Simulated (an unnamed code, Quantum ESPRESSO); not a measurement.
# Lattice dynamics of SrInH3 (Pm-3m) in two programs

Aim: the phonon dispersion of SrInH3 (Pm-3m), checked by a second program.

Main program and level: Quantum ESPRESSO 7.5; DFT LDA, scalar-relativistic, plane waves, PseudoDojo norm-conserving pseudopotentials.

The structure was built from a prototype and need not be the compound's stable phase.

### 1. The structure

Symmetry: Pm-3m, No. 221, cubic system. Conventional cell: a = 4.724 Å, b = 4.724 Å, c = 4.724 Å, α = 90.00°, β = 90.00°, γ = 90.00°. Sr has 6 H at 2.36 Å nearest. In has 12 H at 3.34 Å nearest. Nearest to H lie 2 Sr at 2.36 Å. Farther neighbours are not listed.

### 2. A probe with smearing

Before anything dear is run, a loose run with smearing shows whether this is a metal and how far the cell is from rest.

Input file probe.in:

```
&control
   calculation = 'scf'
   prefix = 'x'
   outdir = './tmp'
   pseudo_dir = './pseudo'
   tprnfor = .true.
   tstress = .true.
   verbosity = 'high'
/
&system
   ibrav = 0
   nat = 5
   ntyp = 3
   ecutwfc = 74.0
   occupations = 'smearing'
   smearing = 'gaussian'
   degauss = 0.01
/
&electrons
   conv_thr = 1.0d-07
   mixing_beta = 0.7
   electron_maxstep = 100
/
ATOMIC_SPECIES
 Sr     87.6200  Sr.upf
 In    114.8180  In.upf
 H       1.0080  H.upf
CELL_PARAMETERS angstrom
     4.723560000    0.000000000    0.000000000
     0.000000000    4.723560000    0.000000000
     0.000000000    0.000000000    4.723560000
ATOMIC_POSITIONS crystal
 Sr     0.500000000   0.500000000   0.500000000
 In     0.000000000   0.000000000   0.000000000
 H      0.000000000   0.500000000   0.500000000
 H      0.500000000   0.500000000   0.000000000
 H      0.500000000   0.000000000   0.500000000
K_POINTS automatic
 4 4 4 0 0 0
```

On the command line:

```bash
$ OMP_NUM_THREADS=1 mpirun -n 4 pw.x -nk 4 -in probe.in > probe.out
```

Log:

```text
[banners, grids, parts of the stress and lines that vanish by symmetry left out]
Program PWSCF v.7.5
     Message from routine setup:
     using ibrav=0 with symmetry is DISCOURAGED, use correct ibrav instead
[...]
kinetic-energy cutoff     =      74.0000  Ry
     charge density cutoff     =     296.0000  Ry
     scf convergence threshold =      1.0E-07
[...]
Exchange-correlation= SLA  PW   NOGX NOGC
                           (   1   4   0   0   0   0   0)
[...]
48 Sym. Ops., with inversion, found
[...]
(     0          1          0      )
                  (     0          0          1      )
[...]
(  0.0000000  1.0000000  0.0000000 )
                  (  0.0000000  0.0000000  1.0000000 )
[...]
(     0         -1          0      )
                  (     0          0          1      )
[...]
( -1.0000000  0.0000000  0.0000000 )
                  (  0.0000000  1.0000000  0.0000000 )
[...]
number of k points=    10  Gaussian smearing, width (Ry)=  0.0100
[...]
End of self-consistent calculation
[...]
the Fermi energy is     3.3377 ev
!    total energy              =    -204.43730682 Ry
[...]
convergence has been achieved in   7 iterations
[...]
atom    1 type  1   force =     0.00000000    0.00000000    0.00000000
     atom    2 type  2   force =     0.00000000    0.00000000    0.00000000
     atom    3 type  3   force =     0.00000000    0.00000000    0.00000000
     atom    4 type  3   force =     0.00000000    0.00000000    0.00000000
     atom    5 type  3   force =     0.00000000    0.00000000    0.00000000
[...]
Total force =     0.000000     Total SCF correction =     0.000000
[...]
total   stress  (Ry/bohr**3)                   (kbar)     P=      -30.68
[...]
XML data file, charge density, pseudopotentials, collected wavefunctions

   JOB DONE.
```

It took 5.1 s on 4 MPI ranks of Arm Neoverse V2, shared host; 20 s of CPU time.

Numbers from this step:

| Property | Result |
| --- | --- |
| volume per atom | 21.08 Å³ |
| pressure | -3.068 GPa |
| gap on the k-mesh | 0.2842 eV |

A gap of 0.28 eV on this mesh is too small to trust, so smearing is kept; the start stands at -3.1 GPa.

### 3. Relaxation

The relaxation runs at a cutoff a fifth above that of the response, since stress converges more slowly with the basis than frequencies do. Forces and stress are brought to rest with tight thresholds.

Input file relax.in:

```
&control
   calculation = 'vc-relax'
   prefix = 'x'
   outdir = './tmp'
   pseudo_dir = './pseudo'
   tprnfor = .true.
   tstress = .true.
   forc_conv_thr = 2.0d-05
   etot_conv_thr = 1.0d-07
   nstep = 40
/
&system
   ibrav = 0
   nat = 5
   ntyp = 3
   ecutwfc = 89
   occupations = 'smearing'
   smearing = 'gaussian'
   degauss = 0.002
/
&electrons
   conv_thr = 1.0d-11
   mixing_beta = 0.7
   electron_maxstep = 100
/
&ions
/
&cell
   press_conv_thr = 0.2
/
ATOMIC_SPECIES
 Sr     87.6200  Sr.upf
 In    114.8180  In.upf
 H       1.0080  H.upf
CELL_PARAMETERS angstrom
     4.723560000    0.000000000    0.000000000
     0.000000000    4.723560000    0.000000000
     0.000000000    0.000000000    4.723560000
ATOMIC_POSITIONS crystal
 Sr     0.500000000   0.500000000   0.500000000
 In     0.000000000   0.000000000   0.000000000
 H      0.000000000   0.500000000   0.500000000
 H      0.500000000   0.500000000   0.000000000
 H      0.500000000   0.000000000   0.500000000
K_POINTS automatic
 6 6 6 0 0 0
```

On the command line:

```bash
$ OMP_NUM_THREADS=1 mpirun -n 4 pw.x -nk 4 -in relax.in > relax.out
```

Log:

```text
[banners, grids, parts of the stress and lines that vanish by symmetry left out]
[banner, memory and clock lines left out]
Program PWSCF v.7.5

[...]
kinetic-energy cutoff     =      89.0000  Ry
     charge density cutoff     =     356.0000  Ry
     scf convergence threshold =      1.0E-11
[...]
energy convergence thresh.=      1.0E-07
     force convergence thresh. =      2.0E-05
     press convergence thresh. =      2.0E-01
     Exchange-correlation= SLA  PW   NOGX NOGC
                           (   1   4   0   0   0   0   0)
[...]
48 Sym. Ops., with inversion, found
[...]
number of k points=    20  Gaussian smearing, width (Ry)=  0.0020
[...]
End of self-consistent calculation
[...]
the Fermi energy is     3.3339 ev
!    total energy              =    -204.43757255 Ry
[...]
convergence has been achieved in  11 iterations
[...]
atom    1 type  1   force =     0.00000000    0.00000000    0.00000000
     atom    2 type  2   force =     0.00000000    0.00000000    0.00000000
     atom    3 type  3   force =     0.00000000    0.00000000    0.00000000
     atom    4 type  3   force =     0.00000000    0.00000000    0.00000000
     atom    5 type  3   force =     0.00000000    0.00000000    0.00000000
     Total force =     0.000000     Total SCF correction =     0.000000
[...]
total   stress  (Ry/bohr**3)                   (kbar)     P=      -30.34
[...]
number of bfgs steps    =   0
[...]
CELL_PARAMETERS (angstrom)
[...]
ATOMIC_POSITIONS (crystal)
Sr               0.5000000000        0.5000000000        0.5000000000
In               0.0000000000        0.0000000000        0.0000000000
H                0.0000000000        0.5000000000        0.5000000000
H                0.5000000000        0.5000000000        0.0000000000
[...]
New effective cutoffs (rho, wfc):  359.45   89.92
[...]
End of self-consistent calculation
[...]
the Fermi energy is     3.4535 ev
!    total energy              =    -204.43974352 Ry
[...]
convergence has been achieved in   6 iterations
[...]
atom    1 type  1   force =     0.00000000    0.00000000    0.00000000
     atom    2 type  2   force =     0.00000000    0.00000000    0.00000000
     atom    3 type  3   force =     0.00000000    0.00000000    0.00000000
     atom    4 type  3   force =     0.00000000    0.00000000    0.00000000
     atom    5 type  3   force =     0.00000000    0.00000000    0.00000000
     Total force =     0.000000     Total SCF correction =     0.000000
[...]
total   stress  (Ry/bohr**3)                   (kbar)     P=      -27.98
[...]
number of bfgs steps    =   1
[...]
WARNING: bfgs curvature condition failed, Theta= 0.877
[...]
CELL_PARAMETERS (angstrom)
[...]
ATOMIC_POSITIONS (crystal)
[...]
New effective cutoffs (rho, wfc):  365.11   91.33
[...]
End of self-consistent calculation
[...]
the Fermi energy is     3.6357 ev
!    total energy              =    -204.44261655 Ry
[...]
convergence has been achieved in   9 iterations
[...]
atom    1 type  1   force =     0.00000000    0.00000000    0.00000000
     atom    2 type  2   force =     0.00000000    0.00000000    0.00000000
     atom    3 type  3   force =     0.00000000    0.00000000    0.00000000
     atom    4 type  3   force =     0.00000000    0.00000000    0.00000000
[...]
Total force =     0.000000     Total SCF correction =     0.000000
[...]
total   stress  (Ry/bohr**3)                   (kbar)     P=       -7.53
[...]
number of bfgs steps    =   4
[...]
CELL_PARAMETERS (angstrom)
[...]
ATOMIC_POSITIONS (crystal)
[...]
New effective cutoffs (rho, wfc):  397.07   99.33
[...]
the Fermi energy is     4.6844 ev
!    total energy              =    -204.44965155 Ry
[...]
convergence has been achieved in   8 iterations
[...]
Total force =     0.000000     Total SCF correction =     0.000000
[...]
total   stress  (Ry/bohr**3)                   (kbar)     P=        1.87
[...]
number of bfgs steps    =   5
[...]
CELL_PARAMETERS (angstrom)
[...]
ATOMIC_POSITIONS (crystal)
[...]
New effective cutoffs (rho, wfc):  395.18   98.86
[...]
the Fermi energy is     4.6138 ev
!    total energy              =    -204.44967787 Ry
[...]
convergence has been achieved in   7 iterations
[...]
Total force =     0.000000     Total SCF correction =     0.000000
[...]
total   stress  (Ry/bohr**3)                   (kbar)     P=       -0.07
[...]
number of bfgs steps    =   6
[...]
CELL_PARAMETERS (angstrom)
[...]
ATOMIC_POSITIONS (crystal)
[...]
New effective cutoffs (rho, wfc):  395.26   98.88
[...]
End of self-consistent calculation
[...]
the Fermi energy is     4.6167 ev
!    total energy              =    -204.44967791 Ry
[...]
convergence has been achieved in   5 iterations
[...]
atom    3 type  3   force =     0.00000000    0.00000000    0.00000000
     atom    4 type  3   force =     0.00000000    0.00000000    0.00000000
     atom    5 type  3   force =     0.00000000    0.00000000    0.00000000
     Total force =     0.000000     Total SCF correction =     0.000000
[...]
total   stress  (Ry/bohr**3)                   (kbar)     P=       -0.00
[...]
bfgs converged in   8 scf cycles and   7 bfgs steps
[...]
End of BFGS Geometry Optimization
     Final enthalpy           =    -204.4496779116 Ry
     File ./tmp/x.bfgs deleted, as requested
[...]
CELL_PARAMETERS (angstrom)
[...]
ATOMIC_POSITIONS (crystal)
[...]
H                0.5000000000        0.5000000000        0.0000000000
H                0.5000000000        0.0000000000        0.5000000000
[...]
Final scf calculation at the relaxed structure.
[...]
kinetic-energy cutoff     =      89.0000  Ry
     charge density cutoff     =     356.0000  Ry
     scf convergence threshold =      1.0E-13
[...]
press convergence thresh. =      2.0E-01
     Exchange-correlation= SLA  PW   NOGX NOGC
                           (   1   4   0   0   0   0   0)
[...]
48 Sym. Ops., with inversion, found
[...]
number of k points=    20  Gaussian smearing, width (Ry)=  0.0020
[...]
c_bands:  1 eigenvalues not converged
     c_bands:  1 eigenvalues not converged
     c_bands:  1 eigenvalues not converged
     c_bands:  1 eigenvalues not converged
[...]
End of self-consistent calculation
[...]
the Fermi energy is     4.6169 ev
!    total energy              =    -204.44966441 Ry
[...]
convergence has been achieved in  12 iterations
[...]
atom    1 type  1   force =     0.00000000    0.00000000    0.00000000
     atom    2 type  2   force =     0.00000000    0.00000000    0.00000000
     atom    3 type  3   force =     0.00000000    0.00000000    0.00000000
     atom    4 type  3   force =     0.00000000    0.00000000    0.00000000
     atom    5 type  3   force =     0.00000000    0.00000000    0.00000000
     Total force =     0.000000     Total SCF correction =     0.000000
[...]
total   stress  (Ry/bohr**3)                   (kbar)     P=        0.03
[...]
XML data file, charge density, pseudopotentials, collected wavefunctions
```

It took 96 s on 4 MPI ranks; 6.4 min of CPU time.

Relaxation path:

| step | energy less that of the first step (eV) | largest force (eV/Å) | pressure (GPa) | volume (Å³) |
| --- | --- | --- | --- | --- |
| 1 | 0.0000 | 0.0000 | -3.03 | 105.39 |
| 2 | -0.0295 | 0.0000 | -2.80 | 103.77 |
| 3 | -0.0686 | 0.0000 | -2.41 | 101.37 |
| 4 | -0.1150 | 0.0000 | -1.82 | 97.84 |
| 5 | -0.1582 | 0.0000 | -0.75 | 92.69 |
| 6 | -0.1643 | 0.0000 | 0.19 | 89.38 |
| 7 | -0.1647 | 0.0000 | -0.01 | 90.02 |
| 8 | -0.1647 | 0.0000 | 0.00 | 89.99 |
| 9 | -0.1645 | 0.0000 | 0.00 | 89.99 |

| conventional cell, symmetrised | before | after | change |
| --- | --- | --- | --- |
| a (Å) | 4.724 | 4.481 | -5.1 % |
| b (Å) | 4.724 | 4.481 | -5.1 % |
| c (Å) | 4.724 | 4.481 | -5.1 % |
| volume (Å³/atom) | 21.08 | 18.00 | -14.6 % |

Final coordinates:

```cif
data_structure
_symmetry_space_group_name_H-M 'P 1'
_symmetry_Int_Tables_number 1
_cell_length_a 4.4813
_cell_length_b 4.4813
_cell_length_c 4.4813
_cell_angle_alpha 90.000
_cell_angle_beta 90.000
_cell_angle_gamma 90.000
_cell_volume 89.99
loop_
_atom_site_label
_atom_site_type_symbol
_atom_site_fract_x
_atom_site_fract_y
_atom_site_fract_z
_atom_site_occupancy
Sr1 Sr 0.50000 0.50000 0.50000 1
In2 In 0.00000 0.00000 0.00000 1
H3 H 0.00000 0.50000 0.50000 1
H4 H 0.50000 0.50000 0.00000 1
H5 H 0.50000 0.00000 0.50000 1
```

The last row of the table of steps is pw.x's closing run on a basis chosen anew for the final cell, so its energy can jump.

This step gave:

```yaml
volume_per_atom: 18.00 Å³
pressure: 0.003000 GPa
gap_on_the_k_mesh: 0 eV
```

The volume changes by -14.6 % from the cell with which this run began.

### 4. Self-consistent run for the response

Perturbation theory inherits every error of the wavefunctions, so the threshold is set near the limit of the arithmetic. Smearing stays on, as the first look found no gap above 0.3 eV.

Input file scf.in:

```
&control
   calculation = 'scf'
   prefix = 'x'
   outdir = './tmp'
   pseudo_dir = './pseudo'
   tprnfor = .true.
   tstress = .true.
/
&system
   ibrav = 0
   nat = 5
   ntyp = 3
   ecutwfc = 74.0
   occupations = 'smearing'
   smearing = 'gaussian'
   degauss = 0.002
/
&electrons
   conv_thr = 1.0d-12
   mixing_beta = 0.7
   electron_maxstep = 100
/
ATOMIC_SPECIES
 Sr     87.6200  Sr.upf
 In    114.8180  In.upf
 H       1.0080  H.upf
CELL_PARAMETERS angstrom
     4.481297864    0.000000000    0.000000000
     0.000000000    4.481297864    0.000000000
     0.000000000    0.000000000    4.481297864
ATOMIC_POSITIONS crystal
 Sr     0.500000000   0.500000000   0.500000000
 In     0.000000000   0.000000000   0.000000000
 H      0.000000000   0.500000000   0.500000000
 H      0.500000000   0.500000000   0.000000000
 H      0.500000000   0.000000000   0.500000000
K_POINTS automatic
 6 6 6 0 0 0
```

On the command line:

```bash
$ OMP_NUM_THREADS=1 mpirun -n 4 pw.x -nk 4 -in scf.in > scf.out
```

Log:

```text
[banners, grids, parts of the stress and lines that vanish by symmetry left out]
[banner, memory and clock lines left out]
Program PWSCF v.7.5

[...]
kinetic-energy cutoff     =      74.0000  Ry
     charge density cutoff     =     296.0000  Ry
     scf convergence threshold =      1.0E-12
[...]
Exchange-correlation= SLA  PW   NOGX NOGC
                           (   1   4   0   0   0   0   0)
[...]
48 Sym. Ops., with inversion, found
[...]
number of k points=    20  Gaussian smearing, width (Ry)=  0.0020
[...]
End of self-consistent calculation
[...]
the Fermi energy is     4.6273 ev
!    total energy              =    -204.44959069 Ry
[...]
convergence has been achieved in  12 iterations
[...]
atom    1 type  1   force =     0.00000000    0.00000000    0.00000000
     atom    2 type  2   force =     0.00000000    0.00000000    0.00000000
     atom    3 type  3   force =     0.00000000    0.00000000    0.00000000
     atom    4 type  3   force =     0.00000000    0.00000000    0.00000000
     atom    5 type  3   force =     0.00000000    0.00000000    0.00000000
     Total force =     0.000000     Total SCF correction =     0.000000
[...]
total   stress  (Ry/bohr**3)                   (kbar)     P=       -0.09
[...]
XML data file, charge density, pseudopotentials, collected wavefunctions
```

Elapsed: 9.3 s, on 4 MPI ranks; 37 s of CPU time.

Numbers from this step:

```
pressure : -0.009 GPa
```

The cell stands at -0.009 GPa, close enough for phonons.

(Continued in part 2 of 3.)

[Host names and launcher messages were left out of these logs when they were recorded.]

[Logs are printed without paths, hosts, clocks, repeated set-up lines and the standing remarks that a program may print on its own settings, such as how far it seeks lower states.]

[Hosts, paths, dates, database ids (printed as entryN), source tags and the programs' standing remarks are cut or masked in the printed files.]
